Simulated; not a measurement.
# Gate voltage at the highest density: 2H-MoTe2 bilayer, 2H (AA')

A layer charged from one gate needs a voltage that grows with the carrier density; the slope is e over the total capacitance.

**Method.** Plane waves with PAW datasets (the program's set soft_2), PBE-D3(BJ); isolated slab, charged sheet 4 Å from the outer atoms behind model barriers, atoms held, Fermi-Dirac smearing of 0.02585 eV. The voltage is that of the gate against the layer's Fermi level, from the uncharged case, which has a gap of 0.83 eV.

```tsv
run	added electrons (10¹³ per cm²)	gate voltage (V)
run 1	−1.00	−0.93
run 2	−2.00	−1.50
run 3	−4.00	−2.60
run 4	−7.00	−4.24
run 5	−11.00	?
```

**Question.** What value belongs in the row marked “?”, and how far can the other rows tell?

A least-squares line through the 4 rows shown has slope 0.5507 and intercept −0.3901; no row lies more than 0.01 V off it. The capacitance is 1.602/0.5507 = 2.91 µF/cm², against 2.21 µF/cm² for plates 4 Å apart in vacuum; it is the larger, as where the added charge has its centre outside the outer atoms (not examined here). The intercept is mostly the shift of the Fermi level from inside the gap to the band edge. At −11.00 it gives 0.5507 × (−11.00) + (−0.3901) = −6.45 V, beyond the rows fitted. Rounding and scatter of the rows alone allow about ±0.027 V there.

The run itself gives −6.40 V: a miss of +0.05 V, or 0.8 % of the value. The capacitance rises a little towards the highest density.

Caveats: The gates are model sheets, not atoms, and low densities sample few k-points. Spin-orbit coupling is left out, which changes the bands of elements this heavy.

Measured cost of this study's runs, whether or not they are used above (PBE-D3(BJ), Te2Mo, 6 atoms, cutoff 420 eV), all on 4 threads of Arm Neoverse V2, shared host:

| run | charge | k-mesh | wall time |
| --- | --- | --- | --- |
| cell relaxation | 0 | 12×12×1 | 70 s |
| SCF, bands and DOS | 0 | 48×48×1 | 5.4 min |
| SCF and bands | +0.010611 | 48×48×1 | 6.2 min |
| SCF and bands | +0.021221 | 48×48×1 | 6.4 min |
| SCF and bands | +0.042443 | 48×48×1 | 6.3 min |
| SCF and bands | +0.074275 | 48×48×1 | 6.6 min |
| SCF and bands | +0.116717 | 48×48×1 | 5.5 min |
| SCF, bands and DOS | -0.021221 | 48×48×1 | 5.3 min |
| SCF, bands and DOS | -0.063664 | 48×48×1 | 5.3 min |
| relaxation of atoms | -0.063664 | 18×18×1 | 2.1 min |
| relaxation of atoms | -0.021221 | 18×18×1 | 2.4 min |

[Logs are printed without paths, hosts, clocks, repeated set-up lines and the standing remarks that a program may print on its own settings, such as how far it seeks lower states.]
